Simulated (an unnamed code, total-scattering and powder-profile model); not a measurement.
**Cell from a noisy scan: Li2CoCl2F2**

Simulated profile: kinematic lines, pseudo-Voigt shape with a Gaussian part from the instrument and a Lorentzian part 0.9λ/(D cos θ) + 4ε tan θ from the sample; no absorption or asymmetry.

Set-up: Cu Kα1+Kα2 X-rays, λ = 1.5406 Å (Kα1); 10° to 60° in steps of 0.01°; instrument width H² = U tan²θ + V tan θ + W with U = 0.0043, V = -0.00504, W = 0.00733 deg²; strongest peak 10000 counts, Poisson noise, background 2 % of it at low angle. The phase is pure Li2CoCl2F2. The structure is made up (other elements in a known structure type) and was relaxed with DFT (PBEsol) in that symmetry; it need not be stable. Peaks picked from the smoothed scan:

```tsv
2θ (°)	height	FWHM (°)
16.695	100.0	0.371
18.134	81.2	0.331
28.293	2.5	0.428
30.837	5.4	0.359
33.091	46.9	0.405
33.756	11.6	0.151
36.746	39.9	0.414
40.449	65.7	0.431
42.382	8.4	0.387
43.956	13.9	0.245
44.630	22.3	0.440
48.706	8.3	0.455
51.641	3.3	0.408
53.122	4.6	0.428
55.778	34.2	0.492
57.318	12.5	0.388
58.588	12.6	0.596
```

Picked widths are read at half the prominence, so those of peaks with close neighbours or at the end of the range are artefacts. Each line has a Kα2 partner, which isn't picked apart here.

Q: What cell do the peaks give, and how far can it be trusted?

On orthorhombic axes (1/d² = h²/a² + k²/b² + l²/c²) the peaks free of neighbours at other d are 16.695° = 110, 18.134° = 020, 30.837° = 130, 36.746° = 040, 40.449° = 201, 42.382° = 131, 48.706° = 150, 51.641° = 330, 53.122° = 311. Least squares on the picked positions gives a = 6.3171 Å, b = 9.7773 Å, c = 3.1455 Å, r.m.s. 0.0066° in 2θ. The other picked peaks are weak, overlap or lie at the end of the range, and are left out of the fit. Where Kα1 and Kα2 aren't resolved the maximum lies above the Kα1 position, which biases the cell low.

The simulation used a = 6.3228 Å, b = 9.7839 Å, c = 3.1469 Å in Cmmm, with crystallites of 25 nm and microstrain 0.0005; 22 lines above 0.2 % of the strongest lie in the range and 17 maxima were picked. The fitted edges miss the true ones by up to 0.0066 Å.

All indices obey h+k=2n, so the lattice is C-centred (C). The space group sets no further condition on zones or rows. Absences alone leave C222, Cmm2, C2mm, Cm2m and Cmmm; intensities must choose among them. The listed lines don't settle it: they also obey conditions that the true group lacks (for one, 0kl: l=2n), since the lines that break them are weak, overlapped or out of range. Groups such as Ccm2_1, Cc2m, Ccmm and C222_1, each with conditions of its own, can't be excluded from this list.

Run time: 74 s on 4 threads of Arm Neoverse V1, shared host (unnamed code, cell relaxation, PBEsol, spin-polarised, Li2CoCl2F2, 7 atoms, k-mesh 5×5×8, cutoff 420 eV).

[Logs are printed without paths, hosts, clocks, repeated set-up lines and the standing remarks that a program may print on its own settings, such as how far it seeks lower states.]

[A formula made up here can match a known compound.]
